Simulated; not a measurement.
# blue phosphorene on NbC(111): work function and capacitance, part 2 of 5

Wanted: Δφ, ε and EOT of blue phosphorene on NbC(111).

Plane-wave DFT, PBE-D3(BJ), built-in PAW.

So far, work function, upper face (eV): step 2 (the bare metal) 4.32.

**3. Film on the metal, relaxed, 9 atoms, units 1**

System of this step: 1 unit of blue phosphorene on NbC(111). The cell holds 9 atoms: 4 Nb, 3 C and 2 P. Cell: a = 3.280 Å, b = 3.280 Å, c = 29.856 Å, α = 90.0°, β = 90.0°, γ = 120.0°. Regions: metal, 7 atoms (4 Nb and 3 C); film, 2 atoms (2 P). Vacuum lies along c.

The structure is relaxed first, because levels and dipoles at a surface follow the positions of the outer atoms.

Contents of input.yaml:

```yaml
crystal:
  lattice:
    - [3.28, 0.0, 0.0]
    - [-1.64, 2.8405633244, 0.0]
    - [0.0, 0.0, 29.8562825144]
  atoms:
    - { symbol: Nb, position: [0.66666667, 0.33333333, 0.3014440929] }
    - { symbol: C, position: [0.0, 0.0, 0.3434022219] }
    - { symbol: Nb, position: [0.33333333, 0.66666667, 0.3853603508] }
    - { symbol: C, position: [0.66666667, 0.33333333, 0.4273184798] }
    - { symbol: Nb, position: [0.0, 0.0, 0.4692766088] }
    - { symbol: C, position: [0.33333333, 0.66666667, 0.5112347378] }
    - { symbol: Nb, position: [0.66666667, 0.33333333, 0.5531928667] }
    - { symbol: P, position: [0.66666667, 0.33333333, 0.6570236099] }
    - { symbol: P, position: [0.33333333, 0.66666667, 0.6985559071] }
kpoints:
  mp_grid: { grid: [12, 12, 1] }
hamiltonian:
  xc: pbe
  dispersion: d3bj
scf:
  occupations: { method: fermi_dirac, width: 0.1 }
  convergence: { dr2_threshold: 1.0e-09 }
efield:
  axis: 3
  dipole_correction: true
  ramp_position: 0.97
  ramp_width: 0.06
relax:
  f_tol: 0.01
  max_steps: 90
  constraints: [{ sites: [0, 1, 2] }]
output:
  write_potential: true
  write_density: true
  volumetric_format: npy
```

On the command line:

```sh
$ dft run input.yaml --threads 4 --pin off --max-ram 8192MiB --backend cpu --events-out ev --progress --plain --runs-dir out
```

Numbers of over 12 decimals in the logs are rounded to 6 here.

The log of the run:

```text
[...]
Crystal: 9 atoms, lattice volume = 278.172 Å³
Basis set: ecut = 420 eV, 5547 PW (Γ), exchange–correlation on 48×48×400 points (8 copies of the dense FFT grid, shifted against one another)
Bands: 46, of which v1, the nominal top of the filled ones, is band 37 counted from 1 (36 counted from 0)
Symmetry: 6 space group operations
[...]
k-points: 19 of 144 (time reversal used)
[...]
SCF iter   1: F=—  HF=-20478.333337 eV  |F-HF|=—  |Δ(HF+E_count)|=         —  Δρ=5.16e-3  dr2=6.57e-1  ethr=1.77e-3  p=-0.002 e·Å  D=-1.12e-3 V/Å  ΔV_dip=0.03 eV  dr2_dipole=2.32e-3  V_vac-E_F(+/−)=4.72/4.68 eV  ⟨swp⟩=8.0  Hψ=4199  notcnv=0
[...]
SCF iter  14: F=-20478.284989 eV  HF=-20478.284989 eV  |F-HF|=9.71e-10  |Δ(HF+E_count)|=   4.49e-9  Δρ=2.23e-7  dr2=1.44e-10  ethr=1.35e-12  p=0.002 e·Å  D=1.29e-3 V/Å  ΔV_dip=-0.04 eV  dr2_dipole=5.00e-12  V_vac-E_F(+/−)=4.39/4.43 eV  ⟨swp⟩=9.4  Hψ=5475  notcnv=0
SCF 1 converged in 14 iterations: F = -20478.284989 eV  dr2 = 1.44e-10
[...]
relax step   1: F+E_penalty+E_count = -20478.28498887 eV  Δ(F+E_penalty+E_count) = +0.000e0 eV  max|allowed force component| = 1.492e0 eV/Å  Δτ_max = 0.0000 Å  (14 SCF iters, accepted)
[...]
SCF iter  12: F=-20478.759217 eV  HF=-20478.759217 eV  |F-HF|=3.46e-10  |Δ(HF+E_count)|=   2.24e-9  Δρ=2.19e-7  dr2=7.28e-10  ethr=1.35e-12  p=-0.003 e·Å  D=-2.00e-3 V/Å  ΔV_dip=0.06 eV  dr2_dipole=1.34e-10  V_vac-E_F(+/−)=4.48/4.42 eV  ⟨swp⟩=9.3  Hψ=5385  notcnv=0
SCF 2 converged in 12 iterations: F = -20478.759217 eV  dr2 = 7.28e-10
relax step   2: F+E_penalty+E_count = -20478.75921709 eV  Δ(F+E_penalty+E_count) = -4.742e-1 eV  max|allowed force component| = 8.813e-1 eV/Å  Δτ_max = 0.1948 Å  (12 SCF iters, accepted)
[...]
SCF iter  11: F=-20479.011327 eV  HF=-20479.011327 eV  |F-HF|=3.42e-10  |Δ(HF+E_count)|=   2.23e-9  Δρ=2.32e-7  dr2=6.55e-10  ethr=1.35e-12  p=-0.015 e·Å  D=-9.77e-3 V/Å  ΔV_dip=0.29 eV  dr2_dipole=1.08e-10  V_vac-E_F(+/−)=4.71/4.42 eV  ⟨swp⟩=9.1  Hψ=5442  notcnv=0
SCF 3 converged in 11 iterations: F = -20479.011327 eV  dr2 = 6.55e-10
relax step   3: F+E_penalty+E_count = -20479.01132697 eV  Δ(F+E_penalty+E_count) = -2.521e-1 eV  max|allowed force component| = 5.138e-1 eV/Å  Δτ_max = 0.1961 Å  (11 SCF iters, accepted)
[...]
relax step   4: F+E_penalty+E_count = -20479.12384780 eV  Δ(F+E_penalty+E_count) = -1.125e-1 eV  max|allowed force component| = 2.175e-1 eV/Å  Δτ_max = 0.1971 Å  (12 SCF iters, accepted)
[...]
relax step   5: F+E_penalty+E_count = -20479.14883817 eV  Δ(F+E_penalty+E_count) = -2.499e-2 eV  max|allowed force component| = 4.648e-2 eV/Å  Δτ_max = 0.1092 Å  (11 SCF iters, accepted)
[...]
relax step   6: F+E_penalty+E_count = -20479.14903570 eV  Δ(F+E_penalty+E_count) = -1.975e-4 eV  max|allowed force component| = 6.403e-2 eV/Å  Δτ_max = 0.0273 Å  (10 SCF iters, accepted)
SCF iter   1: F=—  HF=-20479.149659 eV  |F-HF|=—  |Δ(HF+E_count)|=         —  Δρ=4.12e-4  dr2=1.15e-3  ethr=8.06e-6  p=-0.018 e·Å  D=-1.14e-2 V/Å  ΔV_dip=0.34 eV  dr2_dipole=3.56e-4  V_vac-E_F(+/−)=4.78/4.44 eV  ⟨swp⟩=3.0  Hψ=1868  notcnv=0
[...]
SCF iter   9: F=-20479.149294 eV  HF=-20479.149294 eV  |F-HF|=2.80e-10  |Δ(HF+E_count)|=  1.13e-10  Δρ=1.46e-7  dr2=2.44e-10  ethr=1.35e-12  p=-0.017 e·Å  D=-1.12e-2 V/Å  ΔV_dip=0.34 eV  dr2_dipole=4.84e-11  V_vac-E_F(+/−)=4.78/4.44 eV  ⟨swp⟩=6.0  Hψ=5303  notcnv=0
SCF 7 converged in 9 iterations: F = -20479.149294 eV  dr2 = 2.44e-10
relax step   7: F+E_penalty+E_count = -20479.14929404 eV  Δ(F+E_penalty+E_count) = -2.583e-4 eV  max|allowed force component| = 1.564e-3 eV/Å  Δτ_max = 0.0101 Å  (9 SCF iters, accepted)
NSCF: frozen V_eff on 19 k-points
[...]
SCF converged after 9 iterations
Free energy (F): -20479.149294 eV
[...]
Internal energy: -20479.031816 eV  (E = F + TS)
E sigma→0 (E₀):  -20479.090555 eV
Entropy (-TS):   -0.117478 eV (-13.053 meV/atom)
Fermi energy:    4.213447 eV
Dipole field:    D = -0.011215 V/Å  (p = -0.017241 e·Å, saw-weighted, corrected)
Work function:   Φ+ = 4.7758 eV   Φ− = 4.4409 eV
[...]
--- Forces (eV/Å), atoms counted from 1 ---
  atom   1  Nb     0.00000000    -0.00000000     1.98580716
  atom   2  C      0.00000000     0.00000000    -1.42545460
  atom   3  Nb     0.00000000     0.00000000    -0.56037288
  atom   4  C      0.00000000    -0.00000000    -0.00111479
  atom   5  Nb     0.00000000    -0.00000000    -0.00067692
  atom   6  C      0.00000000    -0.00000000     0.00103662
  atom   7  Nb    -0.00000000     0.00000000     0.00052888
  atom   8  P      0.00000000     0.00000000     0.00156411
  atom   9  P      0.00000000    -0.00000000    -0.00130711
  max |Σ_I F_I| component: 1.05e-5 eV/Å
--- Band table (eV; the first three rows and the last of 19) ---
  k-point 0: bands = [... 33 lower, 3.2058, 3.2058, 3.5992, 3.8636, 4.2466, 4.2466, 4.9385, 4.9385, ... 5 higher]
  k-point 1: bands = [... 33 lower, 3.0402, 3.3933, 3.5343, 3.9692, 4.1639, 4.2829, 4.6607, 5.0535, ... 5 higher]
  k-point 2: bands = [... 33 lower, 2.5172, 3.4526, 3.7397, 3.8547, 4.0517, 4.5101, 4.6754, 5.1952, ... 5 higher]
  k-point 18: bands = [... 33 lower, 2.8899, 3.5468, 3.8386, 3.8659, 4.7665, 4.9721, 5.4671, 5.6978, ... 5 higher]
--- Relaxed structure (7 steps of the walk, 7 accepted, 0 SCFs on fresh bases) ---
  F+E_penalty+E_count = -20479.14929404 eV   max|allowed force component| = 1.564e-3 eV/Å
  atoms:
    - { symbol: Nb, position: [0.666667, 0.333333, 0.3014440929] }
    - { symbol: C, position: [-3.540834784316654e-17, 1.233581142493413e-17, 0.3434022219] }
    - { symbol: Nb, position: [0.333333, 0.666667, 0.3853603508] }
    - { symbol: C, position: [0.666667, 0.333333, 0.427875] }
    - { symbol: Nb, position: [-3.5408347843166056e-17, 1.23358114249351e-17, 0.470677] }
    - { symbol: C, position: [0.333333, 0.666667, 0.513931] }
    - { symbol: Nb, position: [0.666667, 0.333333, 0.550169] }
    - { symbol: P, position: [0.666667, 0.333333, 0.634070] }
    - { symbol: P, position: [0.333333, 0.666667, 0.675676] }
```

Run time: 2.4 min. Hardware: 4 threads of Intel Xeon at 2.50GHz (Skylake/Cascade Lake), shared host; peak memory 0.72 GiB; 5.5 min of CPU time.

Step by step:

| step | energy less that of the first step (eV) | largest force component (eV/Å) |
| --- | --- | --- |
| 1 | 0.0000 | 1.4919 |
| 2 | -0.4742 | 0.8813 |
| 3 | -0.7263 | 0.5138 |
| 4 | -0.8389 | 0.2175 |
| 5 | -0.8638 | 0.0465 |
| 6 | -0.8640 | 0.0640 |
| 7 | -0.8643 | 0.0016 |

Forces are held to the 6 operations that the run works with; a distortion that breaks them can't arise in this run.

The atoms that moved most (Å):

| atom | dx | dy | dz | length |
| --- | --- | --- | --- | --- |
| P8 | 0.000 | 0.000 | -0.685 | 0.685 |
| P9 | 0.000 | 0.000 | -0.683 | 0.683 |
| Nb7 | 0.000 | 0.000 | -0.090 | 0.090 |
| C6 | 0.000 | 0.000 | 0.081 | 0.081 |
| Nb5 | 0.000 | 0.000 | 0.042 | 0.042 |
| C4 | 0.000 | 0.000 | 0.017 | 0.017 |

Final coordinates:

```cif
data_structure
_symmetry_space_group_name_H-M 'P 1'
_symmetry_Int_Tables_number 1
_cell_length_a 3.2800
_cell_length_b 3.2800
_cell_length_c 29.8563
_cell_angle_alpha 90.000
_cell_angle_beta 90.000
_cell_angle_gamma 120.000
_cell_volume 278.17
loop_
_atom_site_label
_atom_site_type_symbol
_atom_site_fract_x
_atom_site_fract_y
_atom_site_fract_z
_atom_site_occupancy
Nb1 Nb 0.66667 0.33333 0.30144 1
C2 C 0.00000 0.00000 0.34340 1
Nb3 Nb 0.33333 0.66667 0.38536 1
C4 C 0.66667 0.33333 0.42787 1
Nb5 Nb 0.00000 0.00000 0.47068 1
C6 C 0.33333 0.66667 0.51393 1
Nb7 Nb 0.66667 0.33333 0.55017 1
P8 P 0.66667 0.33333 0.63407 1
P9 P 0.33333 0.66667 0.67568 1
```

This step gave:

* energy at zero smearing: -20479.0906 eV
* work function, upper face: 4.776 eV
* work function, lower face: 4.441 eV
* dipole along the normal: -0.01724 e·Å
* step between the vacuum levels: 0.3348 eV

Running mean over 2.505 and then 4.44 Å of the planar mean; the ramp of the sawtooth is left out. The electron's electrostatic potential energy less the Fermi level by z:

| z (Å) | electron's electrostatic potential energy less the Fermi level (eV) |
| --- | --- |
| 4 | 4.41 |
| 5 | 4.15 |
| 6 | 2.66 |
| 7 | -0.260 |
| 8 | -3.80 |
| 9 | -7.34 |
| 10 | -10.2 |
| 11 | -11.4 |
| 12 | -11.7 |
| 13 | -11.8 |
| 14 | -11.9 |
| 15 | -11.4 |
| 16 | -10.2 |
| 17 | -9.10 |
| 18 | -8.43 |
| 19 | -7.00 |
| 20 | -4.95 |
| 21 | -2.57 |
| 22 | 0.627 |
| 23 | 3.32 |
| 24 | 4.58 |
| 25 | 4.76 |
| 26 | 4.77 |

The relaxation took 7 steps and lowered the energy by 0.86 eV; the largest force on the free atoms ends at 0.0016 eV/Å.

The work function is now 4.78 eV, +0.46 eV from the bare metal.

**4. Atoms held, 9 atoms, units 1, field 0.1 V/Å**

A sawtooth potential applies the field, turning back in the middle of the vacuum. With the dipole correction the typed value is the field outside the slab. The induced dipole is small, so the SCF threshold is tight.

Contents of input.yaml:

```yaml
crystal:
  lattice:
    - [3.28, 0.0, 0.0]
    - [-1.64, 2.8405633244, 0.0]
    - [0.0, 0.0, 29.8562825144]
  atoms:
    - { symbol: Nb, position: [0.6666666667, 0.3333333333, 0.3014440929] }
    - { symbol: C, position: [0.0, 0.0, 0.3434022219] }
    - { symbol: Nb, position: [0.3333333333, 0.6666666667, 0.3853603508] }
    - { symbol: C, position: [0.6666666667, 0.3333333333, 0.4278748105] }
    - { symbol: Nb, position: [0.0, 0.0, 0.4706770976] }
    - { symbol: C, position: [0.3333333333, 0.6666666667, 0.5139311253] }
    - { symbol: Nb, position: [0.6666666667, 0.3333333333, 0.5501689966] }
    - { symbol: P, position: [0.6666666667, 0.3333333333, 0.6340700564] }
    - { symbol: P, position: [0.3333333333, 0.6666666667, 0.675675842] }
kpoints:
  mp_grid: { grid: [12, 12, 1] }
hamiltonian:
  xc: pbe
  dispersion: d3bj
scf:
  occupations: { method: fermi_dirac, width: 0.1 }
  convergence: { dr2_threshold: 1.0e-10 }
efield:
  axis: 3
  dipole_correction: true
  ramp_position: 0.9359
  ramp_width: 0.0862
  amplitude: 0.1
output:
  write_potential: true
  write_density: true
  volumetric_format: npy
```

The log of the run:

```text
[...]
Crystal: 9 atoms, lattice volume = 278.172 Å³
Basis set: ecut = 420 eV, 5547 PW (Γ)
Bands: 46, of which v1, the nominal top of the filled ones, is band 37 counted from 1 (36 counted from 0)
Symmetry: 6 space group operations
[...]
k-points: 19 of 144 (time reversal used)
[...]
SCF iter   1: F=—  HF=-20492.441745 eV  |F-HF|=—  |Δ(HF+E_count)|=         —  Δρ=1.06e-1  dr2=9.22e1  ethr=3.10e-3  p=0.072 e·Å  D=4.72e-2 V/Å  ΔV_dip=-1.41 eV  dr2_dipole=5.31e0  V_vac-E_F(+/−)=6.53/5.28 eV  ⟨swp⟩=9.7  Hψ=4741  notcnv=0
[...]
SCF iter  16: F=-20479.151272 eV  HF=-20479.151272 eV  |F-HF|=7.64e-11  |Δ(HF+E_count)|=  1.60e-10  Δρ=4.40e-8  dr2=8.89e-12  ethr=1.00e-12  p=0.057 e·Å  D=3.73e-2 V/Å  ΔV_dip=-1.11 eV  dr2_dipole=2.06e-12  V_vac-E_F(+/−)=5.38/3.83 eV  ⟨swp⟩=10.2  Hψ=2751  notcnv=0
SCF 1 converged in 16 iterations: F = -20479.151272 eV  dr2 = 8.89e-12
[...]
SCF converged after 16 iterations
Free energy (F): -20479.151272 eV
[...]
Internal energy: -20479.033530 eV  (E = F + TS)
E sigma→0 (E₀):  -20479.092401 eV
Entropy (-TS):   -0.117742 eV (-13.082 meV/atom)
Fermi energy:    4.205287 eV
Dipole field:    D = 0.037274 V/Å  (p = 0.057300 e·Å, saw-weighted, corrected)
Work function:   not extracted (applied field tilts the vacuum); planar V_es + V_field profile in the machine report
[...]
--- Band table (eV; the first three rows and the last of 19) ---
  k-point 0: bands = [... 33 lower, 3.1986, 3.1986, 3.5871, 3.8398, 4.2396, 4.2396, 4.9312, 4.9312, ... 5 higher]
  k-point 1: bands = [... 33 lower, 3.0329, 3.3861, 3.5205, 3.9523, 4.1552, 4.2759, 4.6514, 5.0464, ... 5 higher]
  k-point 2: bands = [... 33 lower, 2.5101, 3.4405, 3.7319, 3.8477, 4.0435, 4.5031, 4.6587, 5.1882, ... 5 higher]
  k-point 18: bands = [... 33 lower, 2.8872, 3.5388, 3.8362, 3.8577, 4.7669, 4.9655, 5.4594, 5.6896, ... 5 higher]
```

Wall time 34 s (4 threads); peak memory 0.73 GiB; 84 s of CPU time.

Numbers from this step:

```yaml
energy_at_zero_smearing: -20479.0924 eV
dipole_along_the_normal: 0.05730 e·Å
```

The dipole is 0.0573 e·Å.

**5. Single point, 9 atoms, units 1, field -0.1 V/Å**

Edit input.yaml of step 4 so:

```diff
@@ -28,3 +28,3 @@
   ramp_width: 0.0862
-  amplitude: 0.1
+  amplitude: -0.1
 output:
```

The log of the run:

```text
[...]
Crystal: 9 atoms, lattice volume = 278.172 Å³
Basis set: ecut = 420 eV, 5547 PW (Γ)
Bands: 46, of which v1, the nominal top of the filled ones, is band 37 counted from 1 (36 counted from 0)
Symmetry: 6 space group operations
[...]
k-points: 19 of 144 (time reversal used)
[...]
SCF iter   1: F=—  HF=-20492.480386 eV  |F-HF|=—  |Δ(HF+E_count)|=         —  Δρ=1.06e-1  dr2=9.31e1  ethr=3.10e-3  p=-0.072 e·Å  D=-4.71e-2 V/Å  ΔV_dip=1.41 eV  dr2_dipole=5.45e0  V_vac-E_F(+/−)=5.28/6.54 eV  ⟨swp⟩=9.7  Hψ=4761  notcnv=0
[...]
SCF iter  16: F=-20479.154719 eV  HF=-20479.154719 eV  |F-HF|=5.82e-11  |Δ(HF+E_count)|=  9.46e-11  Δρ=4.95e-8  dr2=1.47e-11  ethr=1.00e-12  p=-0.092 e·Å  D=-5.97e-2 V/Å  ΔV_dip=1.78 eV  dr2_dipole=2.38e-15  V_vac-E_F(+/−)=4.11/5.00 eV  ⟨swp⟩=2.6  Hψ=1636  notcnv=0
SCF 1 converged in 16 iterations: F = -20479.154719 eV  dr2 = 1.47e-11
[...]
SCF converged after 16 iterations
Free energy (F): -20479.154719 eV
[...]
Internal energy: -20479.037469 eV  (E = F + TS)
E sigma→0 (E₀):  -20479.096094 eV
Entropy (-TS):   -0.117250 eV (-13.028 meV/atom)
Fermi energy:    4.234664 eV
Dipole field:    D = -0.059660 V/Å  (p = -0.091714 e·Å, saw-weighted, corrected)
Work function:   not extracted (applied field tilts the vacuum); planar V_es + V_field profile in the machine report
[...]
--- Band table (eV; the first three rows and the last of 19) ---
  k-point 0: bands = [... 33 lower, 3.2260, 3.2260, 3.6237, 3.9008, 4.2666, 4.2666, 4.9588, 4.9588, ... 5 higher]
  k-point 1: bands = [... 33 lower, 3.0606, 3.4134, 3.5609, 3.9991, 4.1858, 4.3029, 4.6832, 5.0736, ... 5 higher]
  k-point 2: bands = [... 33 lower, 2.5374, 3.4775, 3.7605, 3.8747, 4.0730, 4.5302, 4.7052, 5.2153, ... 5 higher]
  k-point 18: bands = [... 33 lower, 2.9055, 3.5678, 3.8541, 3.8871, 4.7791, 4.9917, 5.4879, 5.7190, ... 5 higher]
```

The job ended after 33 s (4 threads; peak memory 0.73 GiB; 83 s of CPU time).

Numbers from this step:

```
energy at zero smearing : -20479.0961 eV
dipole along the normal : -0.09171 e·Å
```

The dipole is -0.0917 e·Å.

**6. Response with the atoms held, 9 atoms, units 1**

This step: plane-wave DFT, PBE-D3(BJ), built-in PAW; a film on a metal in a field, atoms held.

The two fields give this film's response with the atoms held: the electronic part.

This step gave:

| Property | Result |
| --- | --- |
| equivalent conductor thickness p/(ε₀AE) | 14.47 Å |
| distance between the outer atoms | 11.17 Å |
| vacuum-equivalent thickness | -1.119 Å |
| film thickness | 3.747 Å |

Local field over the applied field, running mean. From the potentials at -0.1 and 0.1 V/Å; running mean over 2.505 and then 4.44 Å. The local field over applied field by z:

z (Å), local field over applied field and a bar from the least value:
```
      4.5      0.927 #############################
      5.0      0.868 ###########################
      5.5      0.788 ########################
      6.0      0.690 #####################
      6.5      0.579 ##################
      7.0      0.465 ##############
      7.5      0.354 ###########
      8.0      0.252 ########
      8.5      0.161 #####
      9.0      0.087 ###
      9.5      0.036 #
     10.0      0.007 
     10.5     -0.004 
     11.0     -0.004 
     11.5      0.000 
     12.0      0.004 
     12.5      0.005 
     13.0      0.005 
     13.5      0.005 
     14.0      0.006 
     14.5      0.006 
     15.0      0.008 
     15.5      0.010 
     16.0      0.012 #
     16.5      0.015 #
     17.0      0.018 #
     17.5      0.022 #
     18.0      0.032 #
     18.5      0.053 ##
     19.0      0.092 ###
     19.5      0.151 #####
     20.0      0.227 #######
     20.5      0.319 ##########
     21.0      0.422 #############
     21.5      0.528 ################
     22.0      0.634 ####################
     22.5      0.734 #######################
     23.0      0.823 #########################
     23.5      0.892 ############################
     24.0      0.943 #############################
     24.5      0.972 ##############################
     25.0      0.911 ############################
```

Electrons, planar mean, per unit field. Induced electron density against z:

| z (Å) | induced electron density (e/Å³ per V/Å) |
| --- | --- |
| 4.5 | 8.9e-5 |
| 5.0 | 2.1e-4 |
| 5.5 | 4.5e-4 |
| 6.0 | 9.6e-4 |
| 6.5 | 0.00187 |
| 7.0 | 0.00307 |
| 7.5 | 0.00373 |
| 8.0 | 0.00236 |
| 8.5 | -0.00132 |
| 9.0 | -3.1e-4 |
| 9.5 | -2.7e-4 |
| 10.0 | 4.1e-5 |
| 10.5 | 1.9e-5 |
| 11.0 | 2.2e-5 |
| 11.5 | -7.4e-5 |
| 12.0 | 1.8e-5 |
| 12.5 | -1.4e-5 |
| 13.0 | 4.1e-5 |
| 13.5 | -7.3e-5 |
| 14.0 | 2.0e-4 |
| 14.5 | -1.7e-4 |
| 15.0 | -6.9e-5 |
| 15.5 | 5.5e-6 |
| 16.0 | -8.7e-5 |
| 16.5 | 3.8e-4 |
| 17.0 | -3.7e-4 |
| 17.5 | -6.7e-5 |
| 18.0 | -2.5e-4 |
| 18.5 | -2.5e-4 |
| 19.0 | 9.5e-4 |
| 19.5 | -1.9e-4 |
| 20.0 | -0.00106 |
| 20.5 | -7.0e-4 |
| 21.0 | -0.00300 |
| 21.5 | -0.00328 |
| 22.0 | -0.00183 |
| 22.5 | -7.8e-4 |
| 23.0 | -2.9e-4 |
| 23.5 | -1.0e-4 |
| 24.0 | -3.4e-5 |
| 24.5 | -1.1e-5 |
| 25.0 | -3.2e-6 |

By hand: between -0.1 and 0.1 V/Å the dipole changes by 0.1490 e·Å, a slope of 0.7451 e·Å²/V. A perfect conductor of thickness t has p = ε₀AEt, so t = 180.95 × 0.7451 / 9.317 = 14.47 Å (e/ε₀ = 180.95 V·Å, A in Å²).

From the metal's top layer to the film's top atom it is 3.7 Å, gap included. Seen from far outside, the potential is that of a bare conductor whose surface lies 1.12 Å over the top atom: the vacuum-equivalent thickness, -1.12 Å.

(Continued in part 3 of 5.)

[Logs are printed without paths, hosts, clocks, repeated set-up lines and the standing remarks that a program may print on its own settings, such as how far it seeks lower states.]

[Hosts, paths, dates, database ids (printed as entryN), source tags and the programs' standing remarks are cut or masked in the printed files.]

[Maps of the electrostatic potential energy from the program leave out the sawtooth potential of an applied field or a dipole correction, so their vacuum need not be flat; planar profiles and work functions include it.]
